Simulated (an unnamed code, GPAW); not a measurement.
# Geometry or basis: what sets the conductance of a Ru chain with two Si atoms in line, part 3 of 3

How well does a Ru chain with two Si atoms in line conduct once its atoms have relaxed, and how much do cheaper levels lose?

GPAW 26.7.0 and the unnamed code; unnamed-code plane waves; relaxation of the junction with the lead ends held; PAW set soft_1 (the session's first sound run).

So far, transmission at the Fermi level (one spin): step 3 (plane waves, PBE) 1.93; step 5 (single-zeta polarised basis, PBE, GPAW) 1.77; step 6 (GPAW, sz: basis = "sz(dzp)", PBE, GPAW) 1.77; step 7 (LDA in the dzp basis: xc = "LDA") 1.78; step 8 (the structure as built: geometry = "as built", PBE, GPAW) 2.61.

## Step 10: The levels side by side (continued)

Table of transmission, zone mean, sum over the listed spins by energy, zero at the Fermi level:

```csv
energy (eV),pw-pbe,dzp,szp,sz,dzp-LDA,asbuilt
-2.000,0.787,0.811,0.792,0.916,0.817,1.03
-1.900,0.802,0.837,0.823,0.949,0.846,1.04
-1.800,0.830,0.874,0.863,0.982,0.887,1.05
-1.700,0.873,0.923,0.913,1.01,0.937,1.08
-1.600,0.936,0.978,0.968,1.02,0.990,1.11
-1.500,1.01,1.02,1.01,0.980,1.01,1.15
-1.475,1.02,1.01,1.02,0.955,1.00,1.16
-1.400,0.904,0.931,0.986,0.823,0.881,1.20
-1.300,0.269,0.430,0.669,0.479,0.393,1.24
-1.200,0.241,0.480,0.296,0.356,0.507,1.25
-1.100,0.678,0.623,0.514,0.661,0.642,1.37
-1.000,0.716,0.704,0.649,0.814,0.701,1.48
-0.900,0.768,0.783,0.753,0.999,0.757,1.28
-0.800,0.938,0.958,0.937,1.36,0.914,1.77
-0.700,1.41,1.41,1.40,1.89,1.30,1.92
-0.625,1.87,1.86,1.86,2.01,1.78,2.03
-0.600,1.93,1.94,1.93,1.99,1.90,2.06
-0.575,1.94,1.97,1.96,1.96,1.96,2.10
-0.500,1.90,1.94,1.93,1.91,1.96,2.20
-0.400,1.94,1.95,1.95,1.95,1.95,2.32
-0.375,1.89,1.96,1.96,1.97,1.96,2.35
-0.300,1.84,1.92,1.89,1.93,1.95,2.44
-0.200,1.64,1.67,1.61,1.67,1.73,2.52
-0.100,1.67,1.59,1.55,1.58,1.62,2.58
0.000,1.93,1.79,1.77,1.77,1.78,2.61
0.100,2.15,2.07,2.07,2.04,2.05,2.61
0.200,1.89,1.98,1.97,1.97,2.03,2.59
0.300,1.94,1.93,1.95,1.95,1.91,2.55
0.400,2.05,2.07,2.12,2.09,2.05,2.51
0.475,2.12,2.14,2.18,2.14,2.12,2.46
0.500,2.13,2.14,2.17,2.14,2.13,2.45
0.525,2.13,2.14,2.16,2.15,2.13,2.38
0.600,2.09,2.07,2.05,2.12,2.08,2.39
0.700,1.89,1.82,1.75,1.97,1.85,2.33
0.800,1.60,1.50,1.42,1.69,1.54,2.26
0.900,1.33,1.25,1.17,1.40,1.28,2.18
1.000,1.14,1.08,1.01,1.19,1.11,2.11
1.100,1.01,0.967,0.910,1.04,0.995,2.04
1.200,0.932,0.896,0.844,0.937,0.922,1.97
1.300,0.881,0.849,0.801,0.865,0.873,1.90
1.400,0.850,0.817,0.769,0.810,0.840,1.84
1.500,0.833,0.796,0.743,0.766,0.819,1.77
1.600,0.826,0.782,0.728,0.749,0.804,1.68
1.700,0.815,0.802,0.754,0.735,0.840,1.58
1.800,0.844,0.821,0.764,0.696,0.895,1.47
1.900,1.15,1.19,1.07,0.989,1.16,1.31
1.925,1.18,1.13,0.947,1.07,1.12,1.26
2.000,1.12,0.976,0.641,0.528,1.02,1.08
```

## Step 11: K-points along the lead 40: lead_nz = 40

The lead's own mesh along the current sets its density and potential; where the lead is aligned to the junction's end layer, a rigid shift drops out.

This step: GPAW LCAO, PAW setups; Landauer transmission from Green's functions with principal layers (ASE), zero bias (GPAW 26.7.0).

File run.py:

```python
import json
import numpy as np
from ase import Atoms
from ase.transport.calculators import TransportCalculator
from gpaw import GPAW, FermiDirac
from gpaw.lcao.tools import get_lcao_hamiltonian
from scipy.linalg import eigh

# The junction with lead layers at both ends, along the third cell vector
device = Atoms(
    ['Ru', 'Ru', 'Ru', 'Ru', 'Ru', 'Ru', 'Ru', 'Ru', 'Si', 'Si', 'Ru', 'Ru', 'Ru', 'Ru', 'Ru', 'Ru', 'Ru', 'Ru'],
    positions=[
        [4.50000, 4.50000, 1.12500],
        [4.50000, 4.50000, 3.37500],
        [4.50000, 4.50000, 5.62500],
        [4.50000, 4.50000, 7.87500],
        [4.50000, 4.50000, 10.12500],
        [4.50000, 4.50000, 12.37500],
        [5.07679, 4.04040, 14.51474],
        [4.49320, 4.59522, 16.55790],
        [4.81382, 4.36670, 18.97813],
        [4.81281, 4.36715, 21.36448],
        [4.42093, 4.43723, 23.78712],
        [5.22700, 4.40719, 25.83016],
        [4.50000, 4.50000, 27.97100],
        [4.50000, 4.50000, 30.22100],
        [4.50000, 4.50000, 32.47100],
        [4.50000, 4.50000, 34.72100],
        [4.50000, 4.50000, 36.97100],
        [4.50000, 4.50000, 39.22100]],
    cell=[[9.0, 0.0, 0.0], [0.0, 9.0, 0.0], [0.0, 0.0, 40.346]],
    pbc=True)

# One principal layer of the lead: the first 5 atoms of the device
lead = Atoms(
    ['Ru', 'Ru', 'Ru', 'Ru', 'Ru'],
    positions=[
        [4.50000, 4.50000, 1.12500],
        [4.50000, 4.50000, 3.37500],
        [4.50000, 4.50000, 5.62500],
        [4.50000, 4.50000, 7.87500],
        [4.50000, 4.50000, 10.12500]],
    cell=[[9.0, 0.0, 0.0], [0.0, 9.0, 0.0], [0.0, 0.0, 11.25]],
    pbc=True)

settings = dict(mode='lcao', basis='dzp', xc='PBE', h=0.2,
                occupations=FermiDirac(0.1), maxiter=250,
                mixer=dict(beta=0.1, nmaxold=8, weight=100.0),
                convergence=dict(density=0.0001))
energies = np.arange(-2, 2 + 1e-9, 0.025)
eta = 0.0001
n1, n2 = 1, 1
# k and -k transmit alike, so half of the mesh across the current serves
mesh = [(i, j) for i in range(n1) for j in range(n2) if (i, j) <= (-i % n1, -j % n2)]
weights = np.array([1 if (i, j) == (-i % n1, -j % n2) else 2 for i, j in mesh]) / (n1 * n2)

# [... helper functions left out ...]
fermi_lead = ground_state(lead, (1, 1, 40), 'lead.txt')
fermi_device = ground_state(device, (1, 1, 2), 'device.txt')
# [... loop over the mesh left out, but for ...]
        # Shift the lead onto the potential of the device's first layer
        shift = ((H[:, 0, 0] - H0[:, 0, 0]) / S0[0, 0]).real.mean()
# [...]
kT = 8.617333e-5 * 300
bias = [0.1, 0.2, 0.5, 1.0, 1.5, 2.0]
# [... integrals and printing left out ...]
```

Launch:

```sh
OMP_NUM_THREADS=1 OPENBLAS_NUM_THREADS=1 python run.py
```

Numbers from this step:

- conductance: 1.796 G₀
- thermopower: -9.895 μV/K
- largest misfit of the first principal layer: 0.04896 eV
- shift that aligns the lead: 0.003341 eV
- transmission at the Fermi level (one spin): 1.786

One spin. The transmission, zone mean by energy, zero at the Fermi level:

```csv
energy (eV),"transmission, zone mean"
-2.000,0.811
-1.800,0.874
-1.600,0.978
-1.500,1.02
-1.400,0.931
-1.200,0.477
-1.000,0.704
-0.800,0.958
-0.600,1.94
-0.575,1.97
-0.400,1.95
-0.200,1.67
0.000,1.79
0.150,2.11
0.200,1.98
0.400,2.07
0.500,2.14
0.600,2.07
0.800,1.50
1.000,1.08
1.200,0.896
1.400,0.817
1.600,0.782
1.800,0.821
1.900,1.19
2.000,0.976
```

Not self-consistent under bias; the bias window is split evenly. The current through one cell, from the zero-bias transmission by bias:

```csv
bias (V),"current through one cell, from the zero-bias transmission (μA)"
0.100,13.9
0.200,28
0.500,70.7
1.000,147
1.500,218
2.000,260
```

Transmission of the three most open eigenchannels against energy, zero at the Fermi level:

```csv
energy (eV),channel 1,channel 2,channel 3
-2.000,0.808,0.00173,0.00114
-1.800,0.869,0.00314,0.00252
-1.600,0.966,0.00604,0.00599
-1.400,0.902,0.0170,0.0119
-1.200,0.355,0.0924,0.0301
-1.000,0.478,0.164,0.0625
-0.800,0.387,0.318,0.253
-0.600,0.994,0.678,0.270
-0.400,0.961,0.776,0.213
-0.200,0.789,0.677,0.202
0.000,0.798,0.777,0.211
0.200,0.941,0.928,0.110
0.400,0.908,0.712,0.447
0.600,0.976,0.760,0.333
0.800,0.725,0.591,0.185
1.000,0.668,0.310,0.0993
1.200,0.628,0.211,0.0575
1.400,0.596,0.183,0.0375
1.600,0.583,0.183,0.0162
1.800,0.751,0.0701,6.4e-4
2.000,0.550,0.419,0.00667
```

The conductance equals that of the dzp run to 0.2 %.

## Step 12: Outcome

```json
{"conductance": "1.80 G₀", "transmission at the Fermi level, mean of the spins": "1.79", "thermopower": "-9.88 μV/K"}
```

In words: In the dzp basis the junction conducts 1.80 G₀ at 300 K, with T = 1.79 a spin at the Fermi level; the sz basis reaches that conductance within 10 %. Relaxation moved atoms by up to 0.75 Å and took the conductance from 2.61 to 1.80 G₀, as a ratio a larger change than the step from dzp to the minimal basis. Plane waves (PBE) give T = 1.93 there. At the Fermi level the three most open eigenchannels pass 0.80, 0.78 and 0.21. The negative thermopower says that the thermally weighted transmission is larger above the Fermi level, as for electron-like transport. Measured against the first run (pw-pbe), the nearest curve is that of dzp (r.m.s. 0.068) and the farthest that of asbuilt (0.67). Wall time: 158 s (pw-pbe), on a shared host; the plane-wave run used 4 threads. The leads kept an estimated spacing and the cell its length, so the junction may be under some tension or compression. The run had no spin polarisation, so a magnetic state, which chains and small molecules with open shells often have, wasn't tested. An evenly spaced straight chain is an idealisation: free chains tend to dimerise, zigzag or, where a band edge lies near the Fermi level, turn magnetic. The currents use the zero-bias T(E) throughout, which holds only while the bias is small against the distance to the nearest feature.

[Logs are printed without paths, hosts, clocks, repeated set-up lines and the standing remarks that a program may print on its own settings, such as how far it seeks lower states.]

[Hosts, paths, dates, database ids (printed as entryN), source tags and the programs' standing remarks are cut or masked in the printed files.]
